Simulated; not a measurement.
# SnO2 monolayer (1T): phonon inputs changed, part 2 of 2

Aim: a phonon run on SnO2 monolayer (1T) at the usual settings, then tests of other inputs against it.

DFT PBE, scalar-relativistic, plane waves, PAW.

So far, highest frequency on the path or at a solved wavevector (cm⁻¹): step 3 (phonons on a q mesh) 568.

### 4. Test: a smaller cell

The change under test: a smaller cell. A smaller cell should stiffen most modes. Against the base run the input also has a 2×2×1 q mesh, its own field response in place of the typed tensors and a cap on SCF iterations.

The input, input.yaml:

```yaml
crystal:
  lattice:
    - [3.0661492577, 0.0, 0.0]
    - [-1.5330746288, 2.655363149, 0.0]
    - [0.0, 0.0, 26.8926]
  atoms:
    - { symbol: Sn, position: [0.0, 0.0, 0.3532570298] }
    - { symbol: O, position: [0.3333333333, 0.6666666667, 0.3889969845] }
    - { symbol: O, position: [0.6666666667, 0.3333333333, 0.3175170751] }
  periodic: [true, true, false]
kpoints:
  mp_grid: { grid: [12, 12, 1] }
hamiltonian:
  xc: pbe
scf:
  occupations: { method: fixed }
  max_iter: 70
output:
  eigenvalues: true
phonons:
  method: dfpt
  dielectric: true
  qmesh: [2, 2, 1]
  temperatures: { t_max: 1000, t_step: 50 }
  qpath:
    path:
      - [0.0, 0.0, 0.0]
      - [0.5, 0.0, 0.0]
      - [0.33333333, 0.33333333, 0.0]
      - [0.0, 0.0, 0.0]
    npoints: 10
  isolated: true
```

Run with:

```
$ dft run input.yaml --threads 8 --pin off --max-ram 14336MiB --backend cpu --events-out ev --progress --plain --runs-dir out
```

Numbers of over 12 decimals in the logs are rounded to 6 here.

Output:

```text
[...]
Crystal: 3 atoms, lattice volume = 218.953 Å³
Basis set: ecut = 420 eV, 4289 PW (Γ), exchange–correlation on 48×48×360 points (8 copies of the dense FFT grid, shifted against one another)
Bands: 17, of which v1, the nominal top of the filled ones, is band 13 counted from 1 (12 counted from 0)
Symmetry: 12 space group operations
k-points: 43 of 144 (irreducible under 2 space group operations, time reversal used)
[...]
SCF iter   1: F=—  HF=-7157.998142 eV  |F-HF|=—  |Δ(HF+E_count)|=         —  Δρ=1.25e-3  dr2=1.74e-3  ethr=1.77e-3  ⟨swp⟩=7.5  Hψ=4904  notcnv=0  defer=86
[...]
SCF iter   8: F=-7157.999363 eV  HF=-7157.999363 eV  |F-HF|=1.36e-11  |Δ(HF+E_count)|=  6.53e-10  Δρ=5.76e-8  dr2=3.11e-12  ethr=1.00e-12  ⟨swp⟩=29.1  Hψ=9788  notcnv=0
SCF 1 converged in 8 iterations: F = -7157.999363 eV  dr2 = 3.11e-12
[...]
SCF converged after 8 iterations
Free energy (F): -7157.999363 eV
[...]
Internal energy: -7157.999363 eV  (E = F + TS)
E sigma→0 (E₀):  -7157.999363 eV
Fermi energy:    -8.329457 eV
[...]
--- Band table (eV; the first three rows and the last of 43) ---
  k-point 0: bands = [... 9 lower, -9.6439, -9.2045, -8.9386, -8.9386, -4.5467, -1.6760 (-1.6760°), -0.2116, -0.1618]
  k-point 1: bands = [... 9 lower, -9.8326, -9.3992, -8.8694, -8.7975, -4.1573, -1.4195 (-1.4195°), -0.0455, -0.0328]
  k-point 2: bands = [... 9 lower, -10.2570, -9.6192, -8.7623, -8.7034, -3.2506, -0.8464 (-0.8463°), 0.3296, 0.4597]
  k-point 42: bands = [... 9 lower, -11.7636, -10.4400, -8.8201, -8.3295, -0.6250, 1.6706, 2.0572, 3.5641]
  ° read free of the cell's end (the report's vacuum.weakly_bound_levels)
[...]
ASR residual: 1.522e-4 → 0.000e0 eV/Å²; symmetrization residual: 1.019e-5 eV/Å²
[...]
ASR residual per site (eV/Å²): 1.52e-4 7.97e-5 7.81e-5
  Γ frequencies (cm⁻¹): 0.00 0.00 0.00 526.80 526.80 551.34 551.34 565.50 613.57
  ε∞ (high-frequency dielectric tensor):
        1.507648     0.000000    -0.000000
        0.000000     1.507648    -0.000000
       -0.000000    -0.000000     1.107496
[...]
1.086389     0.000000    -0.000000
        0.000000     1.086389    -0.000000
       -0.000000    -0.000000     0.230046
[...]
Born effective charges Z* (e; rows j = field, columns β = displacement):
    site 0:
         4.42945    0.00000   -0.00000
         0.00000    4.42945   -0.00000
        -0.00000   -0.00000    0.82607
    site 1:
        -2.21472   -0.00000    0.00000
        -0.00000   -2.21472    0.00000
         0.00000    0.00000   -0.41303
    site 2:
        -2.21472   -0.00000    0.00000
        -0.00000   -2.21472    0.00000
         0.00000    0.00000   -0.41303
  Z* charge neutrality: 2.184e-5 e pre-enforcement
[...]
optical modes at Γ without the LO–TO term, one row a degenerate level:
      ω (cm⁻¹)  modes    IR ((D/Å)²/amu)
        526.80      2            35.9185
        551.34      2             0.0000
        565.50      1             0.0000
        613.57      1             0.6246
--- Phonons (arbitrary-q DFPT): 2 irreducible q on the 2×2×1 mesh ---
[...]
interpolated dispersion: 31 rows × 9 modes
[...]
zero-point energy: 0.239497 eV/cell   skipped modes (ω ≤ 0): 58, of them read as no rigid motion or as one in doubt: 55 (9.306e-1 modes/cell left out, lowest -82.72 cm⁻¹)   left out of the sums: 1.04e-1 of the cell's modes: C_V's classical limit lies that fraction below 3 k_B per atom; for a crystal, a wire or a layer, F and S can be off by more, and a phonons.interpolated_qmesh denser along its periods is the remedy for the sampling
```

The job ended after 85 s (8 threads of Arm Neoverse N1, shared host; peak memory 1.2 GiB; 10 min of CPU time).

The run finished. A setting was moved off its sound value on purpose, so it serves as a test and not as the result.

The fault put into the input: a cell 5 % too short on each side.

### 5. Test: spin polarisation on

The change under test: spin polarisation on. A non-magnetic cell should fall back to the same result. Against the base run the input also has no typed dielectric and Born tensors, no q mesh and Gaussian smearing of 0.05 eV.

The input, input.yaml:

```yaml
crystal:
  lattice:
    - [3.2275255344, 0.0, 0.0]
    - [-1.6137627672, 2.7951191042, 0.0]
    - [0.0, 0.0, 28.308]
  atoms:
    - { symbol: Sn, position: [0.0, 0.0, 0.3532570298], spin: 1.0 }
    - { symbol: O, position: [0.3333333333, 0.6666666667, 0.3889969845] }
    - { symbol: O, position: [0.6666666667, 0.3333333333, 0.3175170751] }
  periodic: [true, true, false]
kpoints:
  mp_grid: { grid: [12, 12, 1] }
hamiltonian:
  xc: pbe
scf:
  occupations: { method: gaussian, width: 0.05 }
output:
  eigenvalues: true
  populations: true
magnetization:
  spin_polarized: true
phonons:
  method: dfpt
```

Output:

```text
[...]
Crystal: 3 atoms, lattice volume = 255.375 Å³
Basis set: ecut = 420 eV, 5075 PW (Γ), exchange–correlation on 48×48×384 points (8 copies of the dense FFT grid, shifted against one another)
Bands: 18, of which v1, the nominal top of the filled ones, is band 13 counted from 1 (12 counted from 0)
Symmetry: 12 space group operations
[...]
k-points: 19 of 144
[...]
Starting moments: Σ|m| = 1 μB on 1 of 3 sites
[...]
SCF 1 converged in 13 iterations: F = -7158.521363 eV  dr2 = 3.49e-12
[...]
Bands: 17, of which v1, the nominal top of the filled ones, is band 13 counted from 1 (12 counted from 0)
k-points: 43 of 144 (irreducible under 2 space group operations, time reversal used)
[...]
Stability of the state it starts from, as read at its close in the collinear treatment: not read negative (Ritz values of 1 − χ₀K, real part plus size of imaginary part, from 0.70 to 0.75, by its mixing steps under the symmetry group of the SCF that read it); its run was given moments
iter 1 solved again at ethr=1.17e-7 eV; its pass at ethr=3.10e-3 eV (dr2=3.04e-5 eV) is discarded
SCF iter   1: F=—  HF=-7158.521362 eV  |F-HF|=—  |Δ(HF+E_count)|=         —  Δρ=3.83e-7 (↑3.83e-7 ↓3.83e-7)  dr2=1.32e-9  dr2_m=0.00e0  M=0.000 μB ∫|m|=0.000 μB  β_m=0.30  ethr=1.17e-7  ⟨swp⟩=6.5  Hψ=10465  notcnv=0
eigensolver tolerance schedule: the retry pair's looser diagonalisation over-reported the residual by 22955.03 of it (diagonalisation noise at 6.43 of the residual, at the tolerance the schedule requests for it); recorded, not acted on — ethr = c·dr2/N_el stays at c = 1.0e-1
[...]
SCF iter   2: F=—  HF=-7158.521363 eV  |F-HF|=—  |Δ(HF+E_count)|=   1.63e-6  Δρ=3.27e-7 (↑3.27e-7 ↓3.27e-7)  dr2=9.45e-10  dr2_m=0.00e0  M=0.000 μB ∫|m|=0.000 μB  β_m=0.23  ethr=5.09e-12  ⟨swp⟩=7.3  Hψ=3324  notcnv=0
[...]
SCF iter   7: F=-7158.521363 eV  HF=-7158.521363 eV  |F-HF|=2.64e-11  |Δ(HF+E_count)|=  1.27e-11  Δρ=1.34e-8 (↑1.34e-8 ↓1.34e-8)  dr2=1.50e-12  dr2_m=0.00e0  M=0.000 μB ∫|m|=0.000 μB  ethr=1.00e-12  ⟨swp⟩=14.2  Hψ=5380  notcnv=0
SCF 2 converged in 7 iterations: F = -7158.521363 eV  dr2 = 1.50e-12
[...]
SCF converged after 7 iterations
Magnetization: 0.0000 μB (13.0000 up, 13.0000 down)
Absolute magnetization: 0.0000 μB (∫|ρ↑−ρ↓|)
[...]
Per-site moments (μB) at R_I (Å): [(0.0, 0.874646), (0.0, 0.874646), (0.0, 0.874646)]
Free energy (F): -7158.521363 eV
[...]
Internal energy: -7158.521363 eV  (E = F + TS)
E sigma→0 (E₀):  -7158.521363 eV
Fermi energy:    -7.011374 eV
[...]
--- Band table (eV; the first three rows and the last of 86) ---
  k-point 0 ↑: bands = [... 9 lower, -9.4747, -9.0394, -9.0394, -8.8764, -5.7055, -2.5651, -0.2252, -0.2132]
  k-point 1 ↑: bands = [... 9 lower, -9.6670, -9.2611, -8.9462, -8.6735, -5.3593, -2.3173, -0.1219, -0.0749]
  k-point 2 ↑: bands = [... 9 lower, -10.0459, -9.4671, -8.8301, -8.5450, -4.5771, -1.7381, 0.1484, 0.3413]
  k-point 42 ↓: bands = [... 9 lower, -11.3945, -10.2059, -8.7565, -8.3190, -2.4242, 0.6905, 0.9572, 3.0105]
[...]
ASR residual: 4.842e-5 → 0.000e0 eV/Å²; symmetrization residual: 7.870e-6 eV/Å²
[...]
ASR residual per site (eV/Å²): 2.85e-5 4.08e-5 4.84e-5
  Γ frequencies (cm⁻¹): 0.00 0.00 0.00 379.76 379.76 429.53 429.53 474.30 524.22
  non-analytic LO–TO correction: not included (Born effective charges unavailable; polar crystals: no LO–TO splitting at Γ)
--- Löwdin populations: 3 sites ---
  site symbol       q [e]    m [muB]
     0     Sn     12.3099     0.0000
     1      O      6.7718     0.0000
     2      O      6.7718     0.0000
  spilling = 0.005637 (of n_electrons = 26.000000)
```

Wall time 54 s (8 threads); peak memory 1.6 GiB.

Numbers from this step:

```yaml
gap_by_spin: 2.613, 2.613 eV
sum_rule_residual_before_enforcement: 4.84e-5 eV/Å²
```

Without the LO-TO term. Patterns of degenerate modes are one choice out of their space. Modes at Γ, with each element's share of the kinetic energy:

| mode | frequency (cm⁻¹) | symmetry | Sn % | O % |
| --- | --- | --- | --- | --- |
| 1 | 0.0 | acoustic | 79 | 21 |
| 2 | 0.0 | acoustic | 79 | 21 |
| 3 | 0.0 | acoustic | 79 | 21 |
| 4 | 379.8 | Eu | 21 | 79 |
| 5 | 379.8 | Eu | 21 | 79 |
| 6 | 429.5 | Eg | 0 | 100 |
| 7 | 429.5 | Eg | 0 | 100 |
| 8 | 474.3 | A1g | 0 | 100 |
| 9 | 524.2 | A2u | 21 | 79 |

With spin polarisation on the modes at Γ move by less than 0.1 cm⁻¹.

### 6. What came out

| Property | Result |
| --- | --- |
| highest optical mode at the zone centre (no LO-TO term), base | 524 cm⁻¹ |
| lowest optical zone-centre mode, base | 380 cm⁻¹ |
| highest optical mode at the zone centre (no LO-TO term), spin polarisation on | 524 cm⁻¹ |
| lowest optical zone-centre mode, spin polarisation on | 380 cm⁻¹ |

Of the tests that ran, the largest move (147.0 cm⁻¹) comes with a smaller cell. With a smaller cell the modes at Γ move by up to 147.0 cm⁻¹, and the result is not to be trusted. With spin polarisation on the modes at Γ move by less than 0.1 cm⁻¹. In a sheet or slab the interpolated bending branch near Γ is rough, since the rotational sum rule isn't imposed. Dielectric tensors refer to the cell with its vacuum. Spin-orbit coupling is left out, which can matter for the heavy elements here. The starting cell was built on a prototype and not taken from a measurement. These are harmonic frequencies at zero temperature: anharmonic shifts, linewidths and thermal expansion are left out.

[Logs are printed without paths, hosts, clocks, repeated set-up lines and the standing remarks that a program may print on its own settings, such as how far it seeks lower states.]

[Hosts, paths, dates, database ids (printed as entryN), source tags and the programs' standing remarks are cut or masked in the printed files.]
